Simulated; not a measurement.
# Gaps and decay in SnS2/ZnCl2 stacks

Wanted: band edges and complex bands along the stacking of SnS2/ZnCl2. The crystals are SnS2 1T layers and ZnCl2 1T layers, on a common net of side 3.68 Å (+0.0 % and +2.2 % against typed lattice constants near PBE's). Layer spacings come from each crystal relaxed along the normal on that net, and the joins take the mean spacing. The stacks are then relaxed. The first steps treat the bulk crystals alone.

Program: an electronic-structure code. Level of theory: PBE+D3(BJ) DFT, plane waves, PAW files, in the first sound run; inputs show where later runs differ. Results are calculated unless marked as measured.

### Step 1. Set-up

Symmetry: P-3m1, No. 164, trigonal system. The conventional cell has a = 3.680 Å, b = 3.680 Å, c = 5.900 Å, α = 90.00°, β = 90.00°, γ = 120.00°. Nearest to S lie 3 Sn at 2.59 Å. Nearest to Sn lie 6 S at 2.59 Å. Farther neighbours and most contacts between anions are not listed.

### Step 2. Relaxing along the normal, strain 0, crystal SnS2 1T layers

The crystal is held to the common net and relaxed along the normal.

Contents of input.yaml:

```yaml
crystal:
  lattice:
    - [3.68, 0.0, 0.0]
    - [-1.84, 3.1869734859, 0.0]
    - [0.0, 0.0, 5.9]
  atoms:
    - { symbol: S, position: [0.3333333333, 0.6666666667, 0.0] }
    - { symbol: Sn, position: [0.0, 0.0, 0.2508474576] }
    - { symbol: S, position: [0.6666666667, 0.3333333333, 0.5016949153] }
kpoints:
  mp_grid: { grid: [8, 8, 4] }
scf:
  occupations: { method: fixed }
  max_iter: 120
hamiltonian:
  xc: pbe
  dispersion: d3bj
output: {}
relax:
  f_tol: 0.01
  max_steps: 40
  cell: { fix: [a, b, angles] }
```

Command:

```bash
> dft run input.yaml --threads 4 --pin off --max-ram 8192MiB --backend cpu --events-out ev --progress --plain --runs-dir out
```

Numbers of over 12 decimals in the logs are rounded to 6 here.

Log:

```text
Engine: dft, x86_64-unknown-linux-gnu
Pseudopotentials: kind: paw
Pseudopotential: S, paw, valence charge 6, recommended cutoff 420 eV (normal), S.paw
Pseudopotential: Sn, paw, valence charge 14, recommended cutoff 420 eV (normal), Sn.paw
Functional definition: PBE
  parameter kappa = 0.804
  parameter beta = 0.066725
  exchange = pbe_x(kappa = kappa, mu = beta*pi^2/3)
  correlation = pbe_c(beta = beta)
Crystal: 3 atoms, lattice volume = 69.196 Å³
Basis set: ecut = 420 eV, 1387 PW (Γ), exchange–correlation on 50×50×80 points (8 copies of the dense FFT grid, shifted against one another)
Bands: 17, of which v1, the nominal top of the filled ones, is band 13 counted from 1 (12 counted from 0)
Symmetry: 12 space group operations
Space group: P-3m1 (ITA 164), of the structure as read, at distance tolerance 4.1e-5 Å
k-points: 35 of 256
Non-local potential: S, projectors of the file, l = 0: 2, l = 1: 2, l = 2: 2
Non-local potential: Sn, projectors of the file, l = 0: 2, l = 1: 2, l = 2: 2, l = 3: 2
PAW form: soft (Blöchl's): semilocal exchange-correlation on the pseudo side does not see the compensation charge
PAW one-centre angular grid: S, 110 points (default); XC on 64 Gauss nodes
PAW one-centre angular grid: Sn, 590 points (default); XC on 64 Gauss nodes
Initial density: superposition of atomic densities (neutral atoms: chi_scale 0, normalization atom), corrected by the library's trained network
Initial wavefunctions: pseudopotential atomic-orbital guess
Functional: x = pbe(κ = 0.804, μ = 0.219515), c = pbe(β = 0.066725)
SCF iter   1: F=—  HF=-7830.396985 eV  |F-HF|=—  |Δ(HF+E_count)|=         —  Δρ=1.11e-3  dr2=4.86e-4  ethr=1.77e-3  ⟨swp⟩=5.0  Hψ=2793  notcnv=0  defer=66
preconditioner: auto → Resta (q_TF=auto, 2.318 Å⁻¹)  ε∞=3.0  [insulator: Δε(μ)=1.378 eV  Ē_g=15.987 eV  n_scr=22 (ndim 8)  ℏωp=22.8 eV  f_vac=0.024  ε∞_Penn≈3.0]
SCF iter   2: F=—  HF=-7830.396448 eV  |F-HF|=—  |Δ(HF+E_count)|=   5.37e-4  Δρ=5.99e-4  dr2=2.22e-4  ethr=1.87e-6  ⟨swp⟩=2.0  Hψ=1400  notcnv=0  defer=70
SCF iter   3: F=—  HF=-7830.396635 eV  |F-HF|=—  |Δ(HF+E_count)|=   1.87e-4  Δρ=3.75e-4  dr2=7.86e-5  ethr=8.54e-7  ⟨swp⟩=2.0  Hψ=1120  notcnv=0  defer=70
SCF iter   4: F=—  HF=-7830.396667 eV  |F-HF|=—  |Δ(HF+E_count)|=   3.22e-5  Δρ=1.54e-4  dr2=1.37e-5  ethr=3.02e-7  ⟨swp⟩=2.2  Hψ=812  notcnv=0  defer=66
SCF iter   5: F=—  HF=-7830.396662 eV  |F-HF|=—  |Δ(HF+E_count)|=   5.00e-6  Δρ=2.43e-5  dr2=8.13e-7  ethr=5.28e-8  ⟨swp⟩=2.0  Hψ=1050  notcnv=0  defer=70
SCF iter   6: F=—  HF=-7830.396662 eV  |F-HF|=—  |Δ(HF+E_count)|=   7.58e-8  Δρ=1.74e-5  dr2=2.03e-7  ethr=3.13e-9  ⟨swp⟩=2.1  Hψ=720  notcnv=0  defer=70
SCF iter   7: F=-7830.396662 eV  HF=-7830.396662 eV  |F-HF|=2.16e-8  |Δ(HF+E_count)|=   6.78e-8  Δρ=5.78e-6  dr2=2.36e-8  ethr=3.85e-10  ⟨swp⟩=4.5  Hψ=1968  notcnv=0
SCF 1 converged in 7 iterations: F = -7830.396662 eV  dr2 = 2.36e-8
  greatest PAW one-centre occupation: 0.993 electrons in one spin orbital (limit 2), on the Sn atom at site 1 (counted from 0), in its partial waves of l = 2
relax step   1: F+E_penalty+E_count = -7830.39666153 eV  Δ(F+E_penalty+E_count) = +0.000e0 eV  max|allowed force component| = 2.913e-2 eV/Å  Δτ_max = 0.0000 Å  P = -0.692 GPa  Ω = 69.196 Å³  fix = [a, b, alpha, beta, gamma]  reactions: a -0.706, b -0.706 GPa  (7 SCF iters, dr2 threshold 1.00e-7 eV, accepted)
Crystal: 3 atoms, lattice volume = 68.386 Å³
Basis set: ecut = 420 eV, 1363 PW (Γ), exchange–correlation on 50×50×80 points (8 copies of the dense FFT grid, shifted against one another)
Initial density: handed on by an earlier stage of this run
Initial wavefunctions: those handed on with the density
iter 1 solved again at ethr=1.07e-6 eV; its pass at ethr=3.10e-3 eV (dr2=2.77e-4 eV) is discarded
SCF iter   1: F=—  HF=-7830.398554 eV  |F-HF|=—  |Δ(HF+E_count)|=         —  Δρ=7.28e-4  dr2=2.71e-4  ethr=1.07e-6  ⟨swp⟩=2.1  Hψ=3459  notcnv=0  defer=35
automatic band count: iteration 1 solves 16 bands in place of 17: the levels show a gap, and the empty bands left out lie too high to hold charge; the band table lists the bands solved (type scf.n_extra_bands for more)
preconditioner: auto → Resta (q_TF=auto, 2.322 Å⁻¹)  ε∞=3.2  [insulator: Δε(μ)=1.326 eV  Ē_g=15.526 eV  n_scr=22 (ndim 8)  ℏωp=22.9 eV  f_vac=0.020  ε∞_Penn≈3.2]
SCF iter   2: F=—  HF=-7830.398594 eV  |F-HF|=—  |Δ(HF+E_count)|=   4.05e-5  Δρ=3.78e-4  dr2=6.96e-5  ethr=1.04e-6  ⟨swp⟩=2.0  Hψ=813  notcnv=0  defer=35
SCF iter   3: F=—  HF=-7830.398604 eV  |F-HF|=—  |Δ(HF+E_count)|=   1.01e-5  Δρ=5.49e-5  dr2=2.21e-6  ethr=2.68e-7  ⟨swp⟩=2.5  Hψ=889  notcnv=0  defer=35
SCF iter   4: F=—  HF=-7830.398607 eV  |F-HF|=—  |Δ(HF+E_count)|=   2.64e-6  Δρ=1.59e-5  dr2=3.01e-7  ethr=1.15e-9  ⟨swp⟩=5.5  Hψ=2272  notcnv=0
SCF iter   5: F=-7830.398607 eV  HF=-7830.398607 eV  |F-HF|=4.03e-8  |Δ(HF+E_count)|=   2.11e-7  Δρ=5.37e-6  dr2=2.68e-8  ethr=1.15e-9  ⟨swp⟩=5.0  Hψ=2021  notcnv=0
SCF 2 converged in 5 iterations: F = -7830.398607 eV  dr2 = 2.68e-8
relax step   2: F+E_penalty+E_count = -7830.39860715 eV  Δ(F+E_penalty+E_count) = -1.946e-3 eV  max|allowed force component| = 2.620e-2 eV/Å  Δτ_max = 0.0107 Å  P = -0.298 GPa  Ω = 68.386 Å³  energy of the carried Pulay correction = +2.074e-4 eV  fix = [a, b, alpha, beta, gamma]  reactions: a -0.432, b -0.432 GPa  (5 SCF iters, dr2 threshold 3.00e-7 eV, accepted)
Crystal: 3 atoms, lattice volume = 67.752 Å³
Basis set: ecut = 420 eV, 1339 PW (Γ), exchange–correlation on 50×50×80 points (8 copies of the dense FFT grid, shifted against one another)
iter 1 solved again at ethr=8.48e-7 eV; its pass at ethr=3.10e-3 eV (dr2=2.20e-4 eV) is discarded
SCF iter   1: F=—  HF=-7830.399031 eV  |F-HF|=—  |Δ(HF+E_count)|=         —  Δρ=7.22e-4  dr2=2.10e-4  ethr=8.48e-7  ⟨swp⟩=2.1  Hψ=3461  notcnv=0  defer=35
automatic band count: iteration 1 solves 16 bands in place of 17: the levels show a gap, and the empty bands left out lie too high to hold charge; the band table lists the bands solved (type scf.n_extra_bands for more)
preconditioner: auto → Resta (q_TF=auto, 2.326 Å⁻¹)  ε∞=3.2  [insulator: Δε(μ)=1.269 eV  Ē_g=15.522 eV  n_scr=22 (ndim 8)  ℏωp=23.0 eV  f_vac=0.017  ε∞_Penn≈3.2]
SCF iter   2: F=—  HF=-7830.399011 eV  |F-HF|=—  |Δ(HF+E_count)|=   2.00e-5  Δρ=3.91e-4  dr2=5.73e-5  ethr=8.07e-7  ⟨swp⟩=2.0  Hψ=746  notcnv=0  defer=23
SCF iter   3: F=—  HF=-7830.399045 eV  |F-HF|=—  |Δ(HF+E_count)|=   3.39e-5  Δρ=5.21e-5  dr2=2.99e-6  ethr=2.20e-7  ⟨swp⟩=2.7  Hψ=954  notcnv=0  defer=21
SCF iter   4: F=—  HF=-7830.399046 eV  |F-HF|=—  |Δ(HF+E_count)|=   1.45e-6  Δρ=1.89e-5  dr2=3.07e-7  ethr=1.15e-8  ⟨swp⟩=2.1  Hψ=776  notcnv=0  defer=2
SCF iter   5: F=-7830.399047 eV  HF=-7830.399047 eV  |F-HF|=2.86e-8  |Δ(HF+E_count)|=   5.33e-7  Δρ=4.31e-6  dr2=1.57e-8  ethr=1.65e-10  ⟨swp⟩=5.2  Hψ=2141  notcnv=0
SCF 3 converged in 5 iterations: F = -7830.399047 eV  dr2 = 1.57e-8
relax step   3: F+E_penalty+E_count = -7830.39904667 eV  Δ(F+E_penalty+E_count) = -4.395e-4 eV  max|allowed force component| = 1.788e-2 eV/Å  Δτ_max = 0.0165 Å  P = -0.301 GPa  Ω = 67.752 Å³  energy of the carried Pulay correction = +3.713e-4 eV  fix = [a, b, alpha, beta, gamma]  reactions: a -0.433, b -0.433 GPa  (5 SCF iters, dr2 threshold 4.29e-8 eV, accepted)
[...]
relax step   4: F+E_penalty+E_count = -7830.39906914 eV  Δ(F+E_penalty+E_count) = -2.246e-5 eV  max|allowed force component| = 1.840e-4 eV/Å  Δτ_max = 0.0051 Å  P = -0.280 GPa  Ω = 67.927 Å³  energy of the carried Pulay correction = +3.260e-4 eV  fix = [a, b, alpha, beta, gamma]  reactions: a -0.419, b -0.419 GPa  (5 SCF iters, dr2 threshold 2.00e-8 eV, accepted)
Initial wavefunctions: pseudopotential atomic-orbital guess (no wavefunctions were taken with the density)
iter 1 solved again at ethr=3.02e-7 eV; its pass at ethr=3.10e-3 eV (dr2=7.85e-5 eV) is discarded
SCF iter   1: F=—  HF=-7830.398743 eV  |F-HF|=—  |Δ(HF+E_count)|=         —  Δρ=1.85e-5  dr2=3.21e-8  ethr=3.02e-7  ⟨swp⟩=3.4  Hψ=4474  notcnv=0  defer=70
eigensolver tolerance schedule: the retry pair's looser diagonalisation over-reported the residual by 2441.85 of it (diagonalisation noise at 0.31 of the residual, at the tolerance the schedule requests for it); recorded, not acted on — ethr = c·dr2/N_el stays at c = 1.0e-1
preconditioner: auto → Resta (q_TF=auto, 2.325 Å⁻¹)  ε∞=3.1  [insulator: Δε(μ)=1.287 eV  Ē_g=16.020 eV  n_scr=22 (ndim 8)  ℏωp=23.0 eV  f_vac=0.019  ε∞_Penn≈3.1]
SCF iter   2: F=—  HF=-7830.398788 eV  |F-HF|=—  |Δ(HF+E_count)|=   4.49e-5  Δρ=9.62e-6  dr2=8.87e-9  ethr=1.24e-10  ⟨swp⟩=2.5  Hψ=1113  notcnv=0  defer=65
SCF iter   3: F=—  HF=-7830.398788 eV  |F-HF|=—  |Δ(HF+E_count)|=   4.33e-8  Δρ=1.18e-6  dr2=5.39e-10  ethr=3.41e-11  ⟨swp⟩=2.0  Hψ=1050  notcnv=0  defer=65
SCF iter   4: F=—  HF=-7830.398788 eV  |F-HF|=—  |Δ(HF+E_count)|=  2.53e-10  Δρ=2.58e-7  dr2=3.39e-11  ethr=2.07e-12  ⟨swp⟩=2.0  Hψ=1050  notcnv=0  defer=65
SCF iter   5: F=-7830.398788 eV  HF=-7830.398788 eV  |F-HF|=5.46e-12  |Δ(HF+E_count)|=  5.64e-11  Δρ=8.24e-8  dr2=8.69e-12  ethr=1.00e-12  ⟨swp⟩=6.2  Hψ=2614  notcnv=0
SCF 5 converged in 5 iterations: F = -7830.398788 eV  dr2 = 8.69e-12
relax step   5: F+E_penalty+E_count = -7830.39878826 eV  Δ(F+E_penalty+E_count) = +2.809e-4 eV  max|allowed force component| = 3.220e-4 eV/Å  Δτ_max = 0.0000 Å  P = -0.281 GPa  Ω = 67.927 Å³  fix = [a, b, alpha, beta, gamma]  reactions: a -0.418, b -0.418 GPa  stress off target by 4.72e-3 GPa on what of the cell is left free  SCF on the basis re-selected at this cell (its energy is not comparable with the rows above)  (5 SCF iters)
basis re-selected at this cell: Δ(F+E_penalty+E_count) = +2.809e-4 eV, ΔP = -0.000 GPa vs the last step (what re-selecting the basis moved, of the pressure what is left beyond the Pulay correction that the steps carried, after the strain that the cell walked since its last selection, with what the two solves' SCF thresholds leave and, on support functions, any second-order correction that the steps lacked; it is no m [...]
SCF converged after 5 iterations
Free energy (F): -7830.398788 eV
Harris-Foulkes:  -7830.398788 eV  (|F-HF|=5.46e-12)
Internal energy: -7830.398788 eV  (E = F + TS)
E sigma→0 (E₀):  -7830.398788 eV
Fermi energy:    6.668252 eV
--- Per-component energies (eV) ---
  E_band       = -117.973845
  E_kinetic    = 400.402078
  E_local      = -1539.832223  (includes V_loc(G=0)·N_el)
  E_nonlocal   = 26.998940
  E_hartree    = 819.007393
  E_xc         = -574.705158
  E_vxc        = -268.746737  (∫ρ·V_xc dr)
  E_paw        = -5343.149122  (= ΣΔE_a)
  E_vpaw       = -374.810780  (= ΣTr[D̂ρ^β])
  E_aug_tail   = 0.000003  (compensation charges beyond the density's cutoff)
  E_ewald      = -1618.139346
  E_disp       = -0.981352  (pairwise vdW)
  E_smearing   = -0.000000  (= −TS)
  E_closure    = -0.000000  (closes the sum)
  Σ components = -7830.398788   (vs F -7830.398788, Δ=0.00e0)
--- Forces (eV/Å), atoms counted from 1 ---
  atom   1  S      0.00000000     0.00000000    -0.00032200
  atom   2  Sn     0.00000000    -0.00000000     0.00000000
  atom   3  S      0.00000000    -0.00000000     0.00032200
  max |Σ_I F_I| component: 1.18e-30 eV/Å
--- Stress (GPa, compression-positive) ---
       -0.418417      -0.000000       0.000000
        0.000000      -0.418417      -0.000000
       -0.000000      -0.000000      -0.004722
  P = ⅓ Tr σ = -0.2805 GPa (-2.805 kbar)
--- Relaxed structure (4 steps of the walk, 4 accepted, 1 SCFs on fresh bases) ---
  F+E_penalty+E_count = -7830.39878826 eV   max|allowed force component| = 3.220e-4 eV/Å   (the final SCF, on the basis selected at the relaxed cell)
  cell:  # Å, volume = 67.9273 Å³
    - [3.680000, 0, 0]
    - [-1.840000, 3.186973, 0]
    - [0, 0, 5.791856]
  atoms:
    - { symbol: S, position: [0.333333, 0.666667, -0.00373582] }
    - { symbol: Sn, position: [0, 0, 0.250847] }
    - { symbol: S, position: [0.666667, 0.333333, 0.505431] }
```

Elapsed: 2.9 s, on 4 threads of Intel Xeon 6975P-C (Granite Rapids), shared host; peak memory 0.44 GiB; 7.2 s of CPU time.

Step by step:

```tsv
step	energy less that of the first step (eV)	largest force component (eV/Å)	pressure (GPa)	volume (Å³)
1	0.0000	0.0291	-0.69	69.20
2	-0.0019	0.0262	-0.30	68.39
3	-0.0024	0.0179	-0.30	67.75
4	-0.0024	0.0002	-0.28	67.93
5*	-0.0021	0.0003	-0.28	67.93
```

Relaxation steps marked * repeat the geometry before them on a plane-wave basis chosen anew for their cell, so energy and pressure can jump there.

The run keeps the 12 symmetry operations that it works with, so distortions that break them were not tested.

```tsv
conventional cell, symmetrised	before	after	change
a (Å)	3.680	3.680	-0.0 %
b (Å)	3.680	3.680	-0.0 %
c (Å)	5.900	5.792	-1.8 %
volume (Å³/atom)	23.07	22.64	-1.8 %
```

The atoms that moved most (Å, as changes of fractional coordinates times the final cell):

```tsv
atom	dx	dy	dz	length
S3	0.000	0.000	0.022	0.022
S1	0.000	0.000	-0.022	0.022
```

The relaxed structure:

```xyz
3
Lattice="3.6800 0.0000 0.0000 -1.8400 3.1870 0.0000 0.0000 0.0000 5.7919" Properties=species:S:1:pos:R:3 pbc="T T T"
S     0.0000    2.1246   -0.0216
Sn    0.0000    0.0000    1.4529
S     1.8400    1.0623    2.9274
```

Numbers from this step:

| Property | Result |
| --- | --- |
| free energy | -7830.3988 eV |
| Fermi energy | 6.668 eV |
| pressure | -0.2805 GPa |

The relaxation ends with a largest force component of 3.2e-4 eV/Å.

### Step 3. The bulk crystal and its band edges, strain 0, crystal SnS2 1T layers

This step: PBE DFT, plane waves, PAW files.

The band edges of this cell are searched, off the mesh as well.

Contents of input.yaml:

```yaml
crystal:
  lattice:
    - [3.68, 0.0, 0.0]
    - [-1.84, 3.1869734859, 0.0]
    - [0.0, 0.0, 5.7918563151]
  atoms:
    - { symbol: S, position: [0.3333333333, 0.6666666667, -0.0037358161] }
    - { symbol: Sn, position: [0.0, 0.0, 0.2508474576] }
    - { symbol: S, position: [0.6666666667, 0.3333333333, 0.5054307314] }
kpoints:
  mp_grid: { grid: [8, 8, 4] }
  band_path: { path: [VBM, CBM], npoints: 24 }
scf:
  occupations: { method: fixed }
  max_iter: 120
hamiltonian:
  xc: pbe
output:
  eigenvalues: true
checkpoint:
  write: SnS2.run
  compress: false
  write_wavefunctions: false
```

Log:

```text
[...]
Crystal: 3 atoms, lattice volume = 67.927 Å³
Basis set: ecut = 420 eV, 1339 PW (Γ)
Bands: 17, of which v1, the nominal top of the filled ones, is band 13 counted from 1 (12 counted from 0)
Symmetry: 12 space group operations
[...]
k-points: 35 of 256
[...]
SCF iter   1: F=—  HF=-7829.417966 eV  |F-HF|=—  |Δ(HF+E_count)|=         —  Δρ=1.11e-3  dr2=5.29e-4  ethr=1.77e-3  ⟨swp⟩=5.0  Hψ=2789  notcnv=0  defer=66
[...]
SCF iter   7: F=-7829.417480 eV  HF=-7829.417480 eV  |F-HF|=1.89e-8  |Δ(HF+E_count)|=   9.58e-8  Δρ=5.47e-6  dr2=2.12e-8  ethr=3.85e-10  ⟨swp⟩=6.1  Hψ=2523  notcnv=0
SCF 1 converged in 7 iterations: F = -7829.417480 eV  dr2 = 2.12e-8
[...]
NSCF: frozen V_eff on 34 k-points
[...]
SCF converged after 7 iterations
Free energy (F): -7829.417480 eV
[...]
Internal energy: -7829.417480 eV  (E = F + TS)
E sigma→0 (E₀):  -7829.417480 eV
Fermi energy:    6.668282 eV
[...]
--- Band table (eV; the first three rows and the last of 35) ---
  k-point 0: bands = [... 9 lower, 5.8788, 6.1131, 6.1131, 6.6683, 8.2936, 10.1060, 11.9021, 11.9021]
  k-point 1: bands = [... 9 lower, 5.8125, 5.8125, 6.2100, 6.2100, 9.0439, 10.1510, 11.7426, 11.7426]
  k-point 2: bands = [... 9 lower, 5.7696, 5.7696, 6.2844, 6.2844, 9.5311, 10.1822, 11.5945, 11.5945]
  k-point 34: bands = [... 9 lower, 2.6547, 3.3571, 6.1832, 6.2942, 9.3701, 11.8561, 11.9862, 13.3297]
```

Wall time 2.3 s (4 threads); peak memory 0.38 GiB; 6.6 s of CPU time.

Numbers from this step:

| Quantity | Value |
| --- | --- |
| free energy | -7829.4175 eV |
| gap on the k-mesh | 1.287 eV |
| gap on path | 1.191 eV, by band count; negative where bands overlap |
| edge places on path | 0, 0.9620 1/A along the path |

Electronic bands along the path, in eV, zero at the Fermi level (highest filled level under fixed occupations); v1 is the highest filled band, c1 the lowest empty one:

```tsv
point	v4	v3	v2	v1	c1	c2	c3	c4
VBM	-1.19	-0.58	-0.51	0.01	2.04	3.78	5.04	5.36
halfway	-2.33	-1.60	-0.68	-0.31	2.26	4.72	5.88	6.30
CBM	-2.50	-2.15	-0.89	-0.71	1.20	4.54	6.15	6.42
```

The electronic bands as a text plot (rows in eV, shown from -7.0 to 5.3 only; labels by their first letter):

```
    5.1 |++++++++++++++++++++++
    4.6 |               +++++++++++++++++++++++++++++++++++++++++
    4.1 |    +++++++++++
    3.5 |++++
    3.0 |
    2.5 |        +++++++++++++++++++++
    2.0 |++++++++                     +++++++
    1.5 |                                    +++++++++++++++++
    1.0 |                                                     +++
    0.5 |
   -0.1 |*****************************
   -0.6 |********************************************************
   -1.1 |********         *******            ********************
   -1.6 |*****************       ********
   -2.1 |             ****************   ************************
   -2.6 |                    ****     ***************************
   -3.1 |                        ************
   -3.7 |                                    *******
   -4.2 |                                           **********
   -4.7 |                                                     ***
   -5.2 |
   -5.7 |**********************************
   -6.2 |                                  *********
   -6.7 |                                           *************
         V                                                      C
```

The searched edges give 1.19 eV, under the 1.29 eV of the mesh, which misses an edge.

(Part 1 of 4 ends here.)

[Logs are printed without paths, hosts, clocks, repeated set-up lines and the standing remarks that a program may print on its own settings, such as how far it seeks lower states.]

[Hosts, paths, dates, database ids (printed as entryN), source tags and the programs' standing remarks are cut or masked in the printed files.]
